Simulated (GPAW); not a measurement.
# In2STe monolayer: work function by functional and basis, part 2 of 3

Wanted: work functions and dipole of In2STe monolayer, with the cost of each level. Where a layer proves gapped, the work function hangs on where the smearing puts the Fermi level, and the band edges take its place.

GPAW 26.7.0; GPAW, PAW setups; layer in a repeated cell with vacuum, relaxation of atoms and in-plane cell (the session's first sound run).

So far, upper work function (eV): step 3 (plane waves, PBE) 5.27.

### Step 4. Self-consistent run: xc = "revPBE"

The same geometry under revPBE, to see how far the functional moves the levels against the vacuum.

run.py

```python
import json
import numpy as np
from ase import Atoms
from gpaw import GPAW, PW

slab = Atoms(
    ['Te', 'In', 'In', 'S'],
    positions=[
        [-0.00000, 2.39367, 9.00000],
        [-0.00000, 0.00000, 10.49765],
        [-0.00000, -0.00000, 13.31321],
        [-0.00000, 2.39367, 14.35413]],
    cell=[[4.14596, 0.0, 0.0], [-2.07298, 3.5905, 0.0], [0.0, 0.0, 23.3541]],
    pbc=[True, True, False])

slab.calc = GPAW(mode=PW(400), xc='revPBE', kpts={'size': (9, 9, 1), 'gamma': True},
                 occupations={'name': 'fermi-dirac', 'width': 0.05}, nbands='160%',
                 convergence={'density': 1e-05}, maxiter=200,
                 poissonsolver={'dipolelayer': 'xy'},
                 symmetry={'tolerance': 1e-3}, txt='slab.txt')
result = {}
energy = slab.get_potential_energy()
fermi = slab.calc.get_fermi_level()
v = slab.calc.get_electrostatic_potential().mean((0, 1)) - fermi
n = slab.calc.get_pseudo_density().mean((0, 1))
L = slab.cell[2, 2]
z = np.arange(len(v)) * L / len(v)
low, high = slab.positions[:, 2].min(), slab.positions[:, 2].max()
below, above = np.interp([low - 6.8, high + 6.8], z, v)
slopes = [np.interp(x, z, np.gradient(v, z)) for x in (low - 6.8, high + 6.8)]
eps = np.array([[slab.calc.get_eigenvalues(k, s) for k in range(len(slab.calc.get_ibz_k_points()))]
                for s in range(slab.calc.get_number_of_spins())]) - fermi
top, bottom = eps[eps < 0].max(), eps[eps > 0].min()
dipole = slab.get_dipole_moment()[2]
print(f'energy {energy:.4f} eV, Fermi level {fermi:.4f} eV, dipole {dipole:.5f} e A')
print(f'potential 6.8 A off the faces, from the Fermi level: lower {below:.4f} eV, upper {above:.4f} eV')
print(f'slope of the potential there: lower {slopes[0]:.5f}, upper {slopes[1]:.5f} eV/A')
print(f'nearest levels on the mesh: {top:.4f} and {bottom:.4f} eV')
print('magnetic moment', round(slab.get_magnetic_moment(), 3))
result.update(energy=energy, fermi=fermi, dipole=dipole, below=below, above=above, slopes=slopes, edges=[top, bottom],
              z=z.tolist(), v=v.tolist(), n=n.tolist(), positions=slab.positions.tolist(),
              forces=slab.get_forces(apply_constraint=False).tolist(), moments=slab.get_magnetic_moments().tolist())
json.dump(result, open('result.json', 'w'))
```

The run is started by

```sh
$ OMP_NUM_THREADS=1 OPENBLAS_NUM_THREADS=1 python run.py
```

It took 45 s on 1 thread of Arm Neoverse V1, shared host; peak memory 0.25 GiB.

Numbers from this step:

```
dipole along the normal                    : -0.04167 e·Å
levels nearest the Fermi level on the mesh : -0.5056, 0.4670 eV from the Fermi level
upper work function                        : 5.147 eV
lower work function                        : 4.643 eV
upper ionisation energy                    : 5.653 eV
```

The electrostatic potential energy of an electron (without an applied field's), less the Fermi level, planar mean oscillates, so the rows of the table below give means over windows of 1 Å about each position, cut where the curve ends. Its maxima inside the range that stand out by 2 % of the span (Å: eV): 9.8: -5.67, 11.9: 2.23, 13.8: -8.99. Its minima: 9.0: -14.3, 10.5: -11.9, 13.3: -12.3, 14.3: -11.8.

Table of electrostatic potential energy of an electron (without an applied field's), less the Fermi level, planar mean by z; means over each step:

```
z (Å)  electrostatic potential energy of an electron (without an applied field's), less the Fermi level, planar mean (eV)
    0                                                                                                                4.74
    1                                                                                                                4.64
    2                                                                                                                4.64
    3                                                                                                                4.64
    4                                                                                                                4.64
    5                                                                                                                4.64
    6                                                                                                                4.63
    7                                                                                                                4.39
    8                                                                                                               0.852
    9                                                                                                               -11.3
   10                                                                                                               -8.07
   11                                                                                                               -5.12
   12                                                                                                                1.54
   13                                                                                                               -7.59
   14                                                                                                               -10.4
   15                                                                                                              -0.623
   16                                                                                                                4.82
   17                                                                                                                5.13
   18                                                                                                                5.15
   19                                                                                                                5.15
   20                                                                                                                5.15
   21                                                                                                                5.15
   22                                                                                                                5.15
   23                                                                                                                5.11
```

The pseudo valence density, planar mean oscillates, so the rows of the table below give means over windows of 1 Å about each position, cut where the curve ends. Its maxima inside the range that stand out by 2 % of the span (Å: e/Å³): 8.4: 0.221, 10.4: 0.878, 13.4: 0.943. Its minima: 9.1: 0.112, 11.9: 0.0728.

Pseudo valence density, planar mean against z; means over each step:

```
z (Å)  pseudo valence density, planar mean (e/Å³)
    5                                      4.5e-5
    6                                      6.7e-4
    7                                      0.0113
    8                                       0.119
    9                                       0.180
   10                                       0.523
   11                                       0.409
   12                                      0.0909
   13                                       0.558
   14                                       0.467
   15                                       0.176
   16                                      0.0174
   17                                      8.4e-4
   18                                      4.4e-5
```

Force by atom:

```
atom  x (eV/Å)  y (eV/Å)  z (eV/Å)   size
 Te1     0.000     0.000    -0.144  0.144
 In2     0.000     0.000     0.020  0.020
 In3     0.000     0.000     0.017  0.017
  S4     0.000     0.000     0.106  0.106
```

The highest filled level lies 0.506 eV under the Fermi level, so the ionisation energy from the upper face is 5.147 + 0.506 = 5.653 eV, against 5.735 eV in the base run.

### Step 5. Self-consistent run: xc = "LDA"

The same geometry under LDA, to see how far the functional moves the levels against the vacuum.

run.py: that of step 4 with these lines changed.

```diff
@@ -15,3 +15,3 @@
 
-slab.calc = GPAW(mode=PW(400), xc='revPBE', kpts={'size': (9, 9, 1), 'gamma': True},
+slab.calc = GPAW(mode=PW(400), xc='LDA', kpts={'size': (9, 9, 1), 'gamma': True},
                  occupations={'name': 'fermi-dirac', 'width': 0.05}, nbands='160%',
```

Elapsed: 43 s, on 1 thread; peak memory 0.25 GiB.

This step gave:

```
dipole along the normal                    : -0.04172 e·Å
levels nearest the Fermi level on the mesh : -0.3910, 0.3525 eV from the Fermi level
upper work function                        : 5.558 eV
lower work function                        : 5.054 eV
upper ionisation energy                    : 5.949 eV
```

The electrostatic potential energy of an electron (without an applied field's), less the Fermi level, planar mean oscillates, so the rows of the table below give means over windows of 1 Å about each position, cut where the curve ends. Its maxima inside the range that stand out by 2 % of the span (Å: eV): 9.8: -5.15, 11.9: 2.81, 13.8: -8.52. Its minima: 9.0: -13.9, 10.5: -11.4, 13.4: -11.8, 14.3: -11.4.

Electrostatic potential energy of an electron (without an applied field's), less the Fermi level, planar mean against z; means over each step:

```
z (Å)  electrostatic potential energy of an electron (without an applied field's), less the Fermi level, planar mean (eV)
    0                                                                                                                5.15
    1                                                                                                                5.05
    2                                                                                                                5.05
    3                                                                                                                5.05
    4                                                                                                                5.05
    5                                                                                                                5.05
    6                                                                                                                5.04
    7                                                                                                                4.81
    8                                                                                                                1.27
    9                                                                                                               -10.8
   10                                                                                                               -7.56
   11                                                                                                               -4.55
   12                                                                                                                2.14
   13                                                                                                               -7.05
   14                                                                                                               -9.89
   15                                                                                                              -0.223
   16                                                                                                                5.23
   17                                                                                                                5.54
   18                                                                                                                5.56
   19                                                                                                                5.56
   20                                                                                                                5.56
   21                                                                                                                5.56
   22                                                                                                                5.56
   23                                                                                                                5.53
```

The highest filled level lies 0.391 eV under the Fermi level, so the ionisation energy from the upper face is 5.558 + 0.391 = 5.949 eV, against 5.735 eV in the base run.

### Step 6. Self-consistent run: xc = "vdW-DF2"

The same geometry under vdW-DF2, to see how far the functional moves the levels against the vacuum (the van der Waals functionals take revPBE setups).

run.py: that of step 5 with these lines changed.

```diff
@@ -15,3 +15,3 @@
 
-slab.calc = GPAW(mode=PW(400), xc='LDA', kpts={'size': (9, 9, 1), 'gamma': True},
+slab.calc = GPAW(mode=PW(400), xc='vdW-DF2', kpts={'size': (9, 9, 1), 'gamma': True},
                  occupations={'name': 'fermi-dirac', 'width': 0.05}, nbands='160%',
```

Wall time 59 s (1 thread); peak memory 0.47 GiB.

This step gave:

| Quantity | Value |
| --- | --- |
| dipole along the normal | -0.04690 e·Å |
| levels nearest the Fermi level on the mesh | -0.4067, 0.3679 eV from the Fermi level |
| upper work function | 5.682 eV |
| lower work function | 5.115 eV |
| upper ionisation energy | 6.089 eV |

The electrostatic potential energy of an electron (without an applied field's), less the Fermi level, planar mean oscillates, so the rows of the table below give means over windows of 1 Å about each position, cut where the curve ends. Its maxima inside the range that stand out by 2 % of the span (Å: eV): 9.8: -5.62, 11.9: 2.28, 13.8: -8.75. Its minima: 9.0: -14.3, 10.5: -11.9, 13.3: -12.1, 14.3: -11.6.

Table of electrostatic potential energy of an electron (without an applied field's), less the Fermi level, planar mean by z; means over each step:

z (Å), electrostatic potential energy of an electron (without an applied field's), less the Fermi level, planar mean (eV) and a bar from the least value:
```
        0        5.2 #############################
        1        5.1 #############################
        2        5.1 #############################
        3        5.1 #############################
        4        5.1 #############################
        5        5.1 #############################
        6        5.1 #############################
        7        4.8 ############################
        8        1.1 ######################
        9      -11.2 
       10       -8.0 ######
       11       -5.0 ###########
       12        1.6 #######################
       13       -7.4 #######
       14      -10.1 ##
       15       -0.3 ###################
       16        5.3 #############################
       17        5.7 ##############################
       18        5.7 ##############################
       19        5.7 ##############################
       20        5.7 ##############################
       21        5.7 ##############################
       22        5.7 ##############################
       23        5.6 ##############################
```

The highest filled level lies 0.407 eV under the Fermi level, so the ionisation energy from the upper face is 5.682 + 0.407 = 6.089 eV, against 5.735 eV in the base run.

### Step 7. OptPBE vdW: xc = "optPBE-vdW"

The same geometry under optPBE-vdW, to see how far the functional moves the levels against the vacuum (the van der Waals functionals take revPBE setups).

run.py: that of step 6 with these lines changed.

```diff
@@ -15,3 +15,3 @@
 
-slab.calc = GPAW(mode=PW(400), xc='vdW-DF2', kpts={'size': (9, 9, 1), 'gamma': True},
+slab.calc = GPAW(mode=PW(400), xc='optPBE-vdW', kpts={'size': (9, 9, 1), 'gamma': True},
                  occupations={'name': 'fermi-dirac', 'width': 0.05}, nbands='160%',
```

It took 60 s on 1 thread; peak memory 0.47 GiB.

This step gave:

```
dipole along the normal                    : -0.04267 e·Å
levels nearest the Fermi level on the mesh : -0.4674, 0.4288 eV from the Fermi level
upper work function                        : 5.477 eV
lower work function                        : 4.961 eV
upper ionisation energy                    : 5.944 eV
```

The electrostatic potential energy of an electron (without an applied field's), less the Fermi level, planar mean by z:

z (Å), electrostatic potential energy of an electron (without an applied field's), less the Fermi level, planar mean (eV) and a bar from the least value:
```
      0.0        5.2 ##############################
      0.5        5.0 #############################
      1.0        5.0 #############################
      1.5        5.0 #############################
      2.0        5.0 #############################
      2.5        5.0 #############################
      3.0        5.0 #############################
      3.5        5.0 #############################
      4.0        5.0 #############################
      4.5        5.0 #############################
      5.0        5.0 #############################
      5.5        5.0 #############################
      6.0        4.9 #############################
      6.5        4.9 #############################
      7.0        4.7 #############################
      7.5        4.2 ############################
      8.0        1.9 #########################
      8.5       -5.4 #############
      9.0      -14.2 
      9.5       -7.8 ##########
     10.0       -6.7 ###########
     10.5      -11.8 ####
     11.0       -4.6 ###############
     11.5        1.2 #######################
     12.0        2.3 #########################
     12.5       -0.3 #####################
     13.0       -8.2 #########
     13.5      -11.5 ####
     14.0       -9.3 #######
     14.5       -9.5 #######
     15.0        0.8 #######################
     15.5        4.4 ############################
     16.0        5.2 ##############################
     16.5        5.4 ##############################
     17.0        5.5 ##############################
     17.5        5.5 ##############################
     18.0        5.5 ##############################
     18.5        5.5 ##############################
     19.0        5.5 ##############################
     19.5        5.5 ##############################
     20.0        5.5 ##############################
     20.5        5.5 ##############################
     21.0        5.5 ##############################
     21.5        5.5 ##############################
     22.0        5.5 ##############################
     22.5        5.5 ##############################
     23.0        5.4 ##############################
```

The highest filled level lies 0.467 eV under the Fermi level, so the ionisation energy from the upper face is 5.477 + 0.467 = 5.944 eV, against 5.735 eV in the base run.

### Step 8. Self-consistent run: xc = "RPBE"

The same geometry under RPBE, to see how far the functional moves the levels against the vacuum.

run.py: that of step 7 with these lines changed.

```diff
@@ -15,3 +15,3 @@
 
-slab.calc = GPAW(mode=PW(400), xc='optPBE-vdW', kpts={'size': (9, 9, 1), 'gamma': True},
+slab.calc = GPAW(mode=PW(400), xc='RPBE', kpts={'size': (9, 9, 1), 'gamma': True},
                  occupations={'name': 'fermi-dirac', 'width': 0.05}, nbands='160%',
```

Wall time 48 s (1 thread); peak memory 0.25 GiB.

This step gave:

| Quantity | Value |
| --- | --- |
| dipole along the normal | -0.04192 e·Å |
| levels nearest the Fermi level on the mesh | -0.5141, 0.4756 eV from the Fermi level |
| upper work function | 5.146 eV |
| lower work function | 4.639 eV |
| upper ionisation energy | 5.660 eV |

The highest filled level lies 0.514 eV under the Fermi level, so the ionisation energy from the upper face is 5.146 + 0.514 = 5.660 eV, against 5.735 eV in the base run.

(Continued in part 3 of 3.)

[Logs are printed without paths, hosts, clocks, repeated set-up lines and the standing remarks that a program may print on its own settings, such as how far it seeks lower states.]

[Hosts, paths, dates, database ids (printed as entryN), source tags and the programs' standing remarks are cut or masked in the printed files.]
